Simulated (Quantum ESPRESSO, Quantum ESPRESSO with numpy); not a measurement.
**What limits the mobility in CsH (invented, h-BN type)**

Aim: how strongly do carriers in CsH (invented, h-BN type) couple to the lattice, and what mobility can be expected? The cell was relaxed beforehand at this level; its volume lies 19.3 % under that of the starting entry.

Main program and level: Quantum ESPRESSO 7.5; DFT LDA, scalar-relativistic, plane waves, PseudoDojo stringent norm-conserving pseudopotentials.

**1. Set-up**

Symmetry: P6_3/mmc, No. 194, hexagonal system. Conventional cell: a = 5.092 Å, b = 5.092 Å, c = 6.077 Å, α = 90.00°, β = 90.00°, γ = 120.00°. Nearest to Cs lie 5 H at 2.94 to 3.04 Å. H has 5 Cs at 2.94 to 3.04 Å nearest. Farther neighbours are not listed.

As a file:

```cif
data_structure
_symmetry_space_group_name_H-M 'P6_3/mmc'
_symmetry_Int_Tables_number 194
_cell_length_a 5.0917
_cell_length_b 5.0917
_cell_length_c 6.0765
_cell_angle_alpha 90.000
_cell_angle_beta 90.000
_cell_angle_gamma 120.000
_cell_volume 136.43
loop_
_atom_site_label
_atom_site_type_symbol
_atom_site_symmetry_multiplicity
_atom_site_Wyckoff_symbol
_atom_site_fract_x
_atom_site_fract_y
_atom_site_fract_z
_atom_site_occupancy
Cs1 Cs 2 c 0.33333 0.66667 0.25000 1
H1 H 2 d 0.66667 0.33333 0.25000 1
```

**2. Ground state**

The self-consistent density of the unstrained cell, on which its band runs build.

Input file scf.in:

```
&control
   calculation = 'scf'
   prefix = 'x'
   outdir = './tmp'
   pseudo_dir = './pseudo'
   tprnfor = .true.
   tstress = .true.
/
&system
   ibrav = 0
   nat = 4
   ntyp = 2
   ecutwfc = 74.0
   occupations = 'fixed'
   nbnd = 12
/
&electrons
   conv_thr = 1.0d-12
   mixing_beta = 0.7
   electron_maxstep = 100
/
ATOMIC_SPECIES
 Cs    132.9055  Cs.upf
 H       1.0080  H.upf
CELL_PARAMETERS angstrom
     5.091746540    0.000000000    0.000000000
    -2.545873270    4.409581853    0.000000000
     0.000000000    0.000000000    6.076500607
ATOMIC_POSITIONS crystal
 Cs     0.333333333   0.666666667   0.250000000
 Cs     0.666666667   0.333333333   0.750000000
 H      0.666666667   0.333333333   0.250000000
 H      0.333333333   0.666666667   0.750000000
K_POINTS automatic
 6 6 4 0 0 0
```

Run with:

```
OMP_NUM_THREADS=1 mpirun -n 4 pw.x -nk 4 -in scf.in > scf.out
```

Output:

```text
Program PWSCF v.7.5

     This program is part of the open-source Quantum ESPRESSO suite
     for quantum simulation of materials; please cite
         "P. Giannozzi et al., J. Phys.:Condens. Matter 21 395502 (2009);
         "P. Giannozzi et al., J. Phys.:Condens. Matter 29 465901 (2017);
         "P. Giannozzi et al., J. Chem. Phys. 152 154105 (2020);
     in publications or presentations arising from this work. More details at

     Message from routine setup:
[...]
Total force =     0.000000     Total SCF correction =     0.000000

     Computing stress (Cartesian axis) and pressure

          total   stress  (Ry/bohr**3)                   (kbar)     P=        0.02
   0.00000034  -0.00000000   0.00000000            0.05       -0.00        0.00
  -0.00000000   0.00000034   0.00000000           -0.00        0.05        0.00
   0.00000000   0.00000000  -0.00000023            0.00        0.00       -0.03

     Writing all to output data dir ./tmp/x.save/ :
     XML data file, charge density, pseudopotentials, collected wavefunctions

   JOB DONE.
[key lines of the parts left out:]
!    total energy              =     -96.09839801 Ry
convergence has been achieved in  11 iterations
```

Elapsed: 17 s, on 4 MPI ranks of Arm Neoverse V2, shared host; peak memory 0.13 GiB; 67 s of CPU time.

This step gave:

- free energy: -1307.4853 eV
- energy per atom: -326.8713 eV
- volume per atom: 34.11 Å³
- pressure: 0.002333 GPa
- gap on the ground-state mesh: 2.558 eV

At this level the gap is 2.56 eV on the k-mesh of the self-consistent run, which can miss the band edges.

**3. Curvature at the band edges**

The curvature is taken from levels at small steps around each extremum, in 13 directions and at two step lengths.

Input file bands.in:

```
&control
  verbosity = 'high'
   calculation = 'bands'
   prefix = 'x'
   outdir = './tmp'
   pseudo_dir = './pseudo'
/
&system
  nbnd = 20
   ibrav = 0
   nat = 4
   ntyp = 2
   ecutwfc = 74.0
   occupations = 'fixed'
/
&electrons
  diago_full_acc = .true.
  diago_thr_init = 1.0d-9
   conv_thr = 1.0d-12
   mixing_beta = 0.7
   electron_maxstep = 100
/
ATOMIC_SPECIES
 Cs    132.9055  Cs.upf
 H       1.0080  H.upf
CELL_PARAMETERS angstrom
     5.091746540    0.000000000    0.000000000
    -2.545873270    4.409581853    0.000000000
     0.000000000    0.000000000    6.076500607
ATOMIC_POSITIONS crystal
 Cs     0.333333333   0.666666667   0.250000000
 Cs     0.666666667   0.333333333   0.750000000
 H      0.666666667   0.333333333   0.250000000
 H      0.333333333   0.666666667   0.750000000
K_POINTS crystal
 106
   0.000000000  0.337578883  0.363500135 1
   0.032415065  0.321371351  0.363500135 1
   0.000000000  0.365651153  0.363500135 1
   0.000000000  0.337578883  0.402184339 1
   0.022920912  0.345968520  0.363500135 1
   0.022920912  0.306268335  0.363500135 1
   0.022920912  0.326118427  0.390853998 1
   0.022920912  0.326118427  0.336146272 1
      [... 98 more points cut here ...]
```

Run with:

```
OMP_NUM_THREADS=1 mpirun -n 4 pw.x -nk 4 -in bands.in > bands.out
```

Output:

```text
[banner, memory and clock lines left out]
Program PWSCF v.7.5

     Atomic positions and unit cell read from directory:
     ./tmp/x.save/

     Message from routine setup:
     using ibrav=0 with symmetry is DISCOURAGED, use correct ibrav instead

     G-vector sticks info

     bravais-lattice index     =            0
     lattice parameter (alat)  =       9.6220  a.u.
     unit-cell volume          =     920.6919 (a.u.)^3
     number of atoms/cell      =            4
     number of atomic types    =            2
     number of electrons       =        20.00
[...]
9.3555   9.4619  10.2183  10.5445

          k = 0.0000 0.4222 0.3046 (  9899 PWs)   bands (ev):

[...]
9.4264   9.4971  10.1606  10.5777

          k = 0.0000 0.3898 0.3370 (  9899 PWs)   bands (ev):

[...]
9.5409   9.5481  10.2023  10.5070

     [... levels at further points cut ...]
          k = 0.3708 0.5399-0.4564 (  9908 PWs)   bands (ev):

   -18.4657 -18.4636  -5.8212  -5.8127  -5.3893  -5.3086  -4.8909  -4.8795
     2.7255   2.7301   5.8351   5.8880   6.3262   6.3340   8.4684   8.6077
     8.9023   8.9715  10.8520  10.8800

     XML data file, pseudopotentials, collected wavefunctions
```

Elapsed: 1.7 min, on 4 MPI ranks; peak memory 0.09 GiB; 6.9 min of CPU time.

Numbers from this step:

* gap: 2.544 eV
* least direct gap at the extrema: 2.880 eV

Principal masses from central differences at 0.008 and 0.03 1/Å; none where several bands meet, where no mass tensor could be fitted or where the gap at the point is too small for a parabola; 0.04 and 0.08 1/Å away from Γ, extrapolated to zero step, since the plane-wave count jumps with k. Band extrema:

```tsv
band	point	k1	k2	k3	valleys in the zone	degeneracy	E - E_VBM (eV)	direct gap there (eV)	m1 (m_e)	m2 (m_e)	m3 (m_e)	DOS mass of one valley (m_e)	conductivity mass (m_e)	non-parabolicity (1/eV)
conduction	(0,0.34,0.36)	0	0.3376	0.3635	12	1	2.544	2.88	0.801	2.27	6.92	2.33	1.64	-
valence	H	0.3333	0.3333	-0.5	2	2	0	3.255	-	-	-	-	-	-
```

The refined gap is 2.544 eV, 13 meV under the value on the ground-state mesh, which misses an extremum. Spin–orbit coupling is left out, and with these heavy atoms it can move the edges and change the masses.

**4. Deformation potentials**

Levels of different cells share no zero. Differences between bands need none; single edges are taken against the potential at the nuclei and a deep semicore band.

This step: DFT LDA, scalar-relativistic, plane waves, PseudoDojo stringent norm-conserving pseudopotentials (Quantum ESPRESSO with numpy post-processing).

Numbers from this step:

```yaml
modulus_for_uniform_scaling_voigt: 9.3 GPa
conduction_volume_potential: 0.843 eV, from the deepest semicore band
valence_volume_potential: -0.044 eV, from the deepest semicore band
longitudinal_constants: 13.3, 13.3, 28.9 GPa, along x, y and z of the run's Cartesian frame, ions relaxed
effective_acoustic_potentials: 1.06, 0.76 eV, electrons and holes, as the scattering model takes them: the volume part, with a shear part where a uniaxial potential or b and d were obtained; below cubic symmetry the r.m.s. over the strain directions that were run, each counted once
bulk_modulus: 9.2 GPa
volume_deformation_potential_of_the_gap: 0.886 eV, dE_gap/dlnV
pressure_coefficient_of_the_gap: -85.9 meV/GPa
```

Central differences at +-0.01; hydro per unit volume strain; mean over a degenerate set; potential at the nuclei: smooth potential under a Gaussian of 0.2 Å, mean over atoms; neither reference gives absolute potentials. Deformation, by row:

```tsv
strain	band	point	kx (Å⁻¹)	ky (Å⁻¹)	kz (Å⁻¹)	dE/d(strain), from the electrostatic potential at the nuclei (eV)	the same from the deepest semicore band (eV)	lowest branch less the mean (eV)	highest branch less the mean (eV)
hydro	conduction	(0,0.34,0.36)	-0.417	0.241	-0.376	0.957	0.843	-	-
hydro	valence	H	0.411	-0.712	-0.517	0.07	-0.044	0	0
xx	conduction	(0,0.34,0.36)	-0.417	0.241	-0.376	0.23	0.225	-	-
xx	conduction	(0,0.34,0.36)	0	-0.481	-0.376	1.588	1.583	-	-
xx	valence	H	0.411	-0.712	-0.517	0.432	0.427	0	0
zz	conduction	(0,0.34,0.36)	-0.417	0.241	-0.376	1.511	1.177	-	-
zz	valence	H	0.411	-0.712	-0.517	-0.65	-0.984	0	0
```

One per cent more volume, by uniform scaling, moves the gap of 2.54 eV by +9 meV.

**5. Zone-centre phonons and dielectric response**

The response to fields and displacements at Γ gives ε∞, the Born charges and the optical modes.

This step: DFT LDA, scalar-relativistic, plane waves, PseudoDojo stringent norm-conserving pseudopotentials (Quantum ESPRESSO 7.5).

Input file ph.in:

```
phonons
&inputph
   prefix = 'x'
   outdir = './tmp'
   fildyn = 'g.dyn'
   tr2_ph = 1.0d-16
   epsil = .true.
/
0.000000000 0.000000000 0.000000000
```

scf.in is that of step 2.

Run with:

```
OMP_NUM_THREADS=1 mpirun -n 4 ph.x -nk 4 -in ph.in > ph.out
```

Output:

```text
[banner, memory and clock lines left out]
Program PHONON v.7.5

     ./tmp/x.save/

     IMPORTANT: XC functional enforced from input :
     Exchange-correlation= PW
                           (   1   4   0   0   0   0   0)
     Any further DFT definition will be discarded
     Please, verify this is what you really want

     G-vector sticks info

     Reading collected, re-writing distributed wavefunctions in ./tmp/

     Number and degeneracy of irreps per q-point
       N         xq(1)         xq(2)         xq(3)   N irreps
[...]
freq (   12) =      16.705743 [THz] =     557.243607 [cm-1]
 **************************************************************************

     Mode symmetry, D_6h(6/mmm) point group:

     freq (   1-   1) =         -2.4  [cm-1]   --> A_2u            I
     freq (   2-   3) =          1.6  [cm-1]   --> E_1u            I
     freq (   4-   5) =         30.9  [cm-1]   --> E_2g            R
     freq (   6-   6) =         58.5  [cm-1]   --> B_1g
     freq (   7-   7) =        465.5  [cm-1]   --> A_2u            I
     freq (   8-   8) =        519.1  [cm-1]   --> B_1g
     freq (   9-  10) =        552.0  [cm-1]   --> E_2g            R
     freq (  11-  12) =        557.2  [cm-1]   --> E_1u            I
```

The job ended after 5.2 min (4 MPI ranks; peak memory 0.22 GiB; 21 min of CPU time).

ε∞:

```
2.99 0.00 0.00
0.00 2.99 0.00
0.00 0.00 3.15
```

Born charge (rows field, columns displacement), before the sum rule (e), principal values of the symmetric part by kind of site:

```tsv
atom	atoms with these values	low	middle	high	mean
Cs1	2	0.96	0.96	1.12	1.01
H3	2	-1.14	-0.96	-0.96	-1.02
```

In full for H3:

```
-0.96  0.00  0.00
 0.00 -0.96  0.00
 0.00  0.00 -1.14
```

Normalised displacements of the dynamical-matrix file; no sum rule. Modes at Γ, with each element's share of the kinetic energy:

```tsv
mode	frequency (cm⁻¹)	symmetry	Cs %	H %
1	-2.4	A_2u I	99	1
2	1.6	E_1u I	99	1
3	1.6	E_1u I	99	1
4	30.9	E_2g R	99	1
5	30.9	E_2g R	99	1
6	58.5	B_1g	100	0
7	465.5	A_2u I	1	99
8	519.1	B_1g	0	100
9	552.0	E_2g R	1	99
10	552.0	E_2g R	1	99
11	557.2	E_1u I	1	99
12	557.2	E_1u I	1	99
```

Displacements in mode 5 (30.9 cm⁻¹), the largest set to 1:
```
Cs1  0.00  1.00  0.00
Cs2  0.00 -1.00  0.00
H3   0.00  0.89  0.00
H4   0.00 -0.89  0.00
```

Displacements in mode 10 (552.0 cm⁻¹), the largest set to 1:
```
Cs1  0.00  0.01  0.00
Cs2  0.00 -0.01  0.00
H3   0.00 -1.00  0.00
H4   0.00  1.00  0.00
```

The principal values of the ε∞ are 2.99, 2.99 and 3.15. Mean Born charge (rows field, columns displacement), before the sum rule: Cs1 1.01, H3 -1.02 e.

**6. Modes, infrared intensities and the static constant**

The dynamical matrix is diagonalised with the sum rule, and the modes' dipoles give the ionic part of the static constant.

Input file dynmat.in:

```
&input
   fildyn = 'g.dyn'
   asr = 'simple'
   fileig = 'dynmat.eig'
   lperm = .true.
/
```

Run with:

```
dynmat.x -in dynmat.in > dynmat.out
```

Output:

```text
[banner, memory and clock lines left out]
Program DYNMAT v.7.5

     Reading Dynamical Matrix from file g.dyn
     ...Force constants read
     ...epsilon and Z* read
     A direction for q was not specified:TO-LO splitting will be absent

     Polarizability (A^3 units)
     multiply by 0.594865 for Clausius-Mossotti correction
        21.622323   -0.000000    0.000000
         0.000000   21.622323    0.000000
         0.000000   -0.000000   23.302767

     IR activities are in (D/A)^2/amu units

# mode   [cm-1]    [THz]      IR
    1     -0.00   -0.0000    0.0000
[...]
freq (    8) =      15.566160 [THz] =     519.231217 [cm-1]
[...]
freq (    9) =      16.545798 [THz] =     551.908407 [cm-1]
[...]
freq (   10) =      16.545798 [THz] =     551.908407 [cm-1]
[...]
freq (   11) =      16.701958 [THz] =     557.117341 [cm-1]
[...]
freq (   12) =      16.701958 [THz] =     557.117341 [cm-1]
[...]
(  0.211262   0.000000    -0.674789   0.000000     0.000000   0.000000   )
 (  0.211262   0.000000    -0.674789   0.000000    -0.000000   0.000000   )
 **************************************************************************
```

Run time: 0.47 s. Hardware: 1 thread; peak memory 0.22 GiB.

Unit eigenvectors of the mass-weighted matrix after the sum rule; no LO-TO term. The modes at Γ (shares of kinetic energy by element, %):

```tsv
mode	frequency (cm⁻¹)	symmetry	Cs %	H %
1	0.0	A_2u I	99	1
2	0.0	E_1u I	99	1
3	0.0	E_1u I	99	1
4	30.8	E_2g R	99	1
5	30.8	E_2g R	99	1
6	58.5	B_1g	100	0
7	465.7	A_2u I	1	99
8	519.2	B_1g	0	100
9	551.9	E_2g R	1	99
10	551.9	E_2g R	1	99
11	557.1	E_1u I	1	99
12	557.1	E_1u I	1	99
```

Each mode apart, no LO-TO term. Lines of the infrared spectrum (strongest = 100):

```tsv
position (cm⁻¹)	lines merged	label	IR intensity, relative
31	2	E_2g R	0.0
58	1	B_1g	0.0
466	1	A_2u I	69
519	1	B_1g	0.0
552	2	E_2g R	0.0
557	2	E_1u I	100
```

ε₀ (ions relaxed, fixed cell):

```
5.13 0.00 0.00
0.00 5.13 0.00
0.00 0.00 7.37
```

The highest mode in this list at Γ, 557.1 cm⁻¹, is mostly motion of H (99 % of the kinetic energy). The infrared spectrum is led by the line at 557 cm⁻¹ (E_1u I), followed by 466 (A_2u I).

**7. Zone-centre modes with the field of longitudinal waves**

Input file dynmat.in:

```
&input
   fildyn = 'g.dyn'
   asr = 'simple'
   fileig = 'dynmat.eig'
   q(1) = 1.0
   q(2) = 0.0
   q(3) = 0.0
/
```

Run with:

```
dynmat.x -in dynmat.in > dynmat.out
```

Output:

```text
[banner, memory and clock lines left out]
Program DYNMAT v.7.5

     Reading Dynamical Matrix from file g.dyn
     ...Force constants read
     ...epsilon and Z* read

     Polarizability (A^3 units)
     multiply by 0.594865 for Clausius-Mossotti correction
        21.622323   -0.000000    0.000000
         0.000000   21.622323    0.000000
         0.000000   -0.000000   23.302767

     IR activities are in (D/A)^2/amu units

# mode   [cm-1]    [THz]      IR
    1     -0.00   -0.0000    0.0000
    2      0.00    0.0000    0.0000
    3      0.00    0.0000    0.0000
[...]
freq (    8) =      15.566160 [THz] =     519.231217 [cm-1]
[...]
freq (    9) =      16.545798 [THz] =     551.908407 [cm-1]
[...]
freq (   10) =      16.545798 [THz] =     551.908407 [cm-1]
[...]
freq (   11) =      16.701958 [THz] =     557.117341 [cm-1]
[...]
freq (   12) =      21.869904 [THz] =     729.501467 [cm-1]
[...]
(  0.707086   0.000000    -0.000000   0.000000    -0.000000   0.000000   )
 (  0.707086   0.000000    -0.000000   0.000000    -0.000000   0.000000   )
 **************************************************************************
```

It took 0.47 s on 1 thread; peak memory 0.22 GiB.

[end of part 1 of 2]

[Launcher and loader lines and one remark on files are left out of these logs.]

[Logs are printed without paths, hosts, clocks, repeated set-up lines and the standing remarks that a program may print on its own settings, such as how far it seeks lower states.]

[Hosts, paths, dates, database ids (printed as entryN), source tags and the programs' standing remarks are cut or masked in the printed files.]
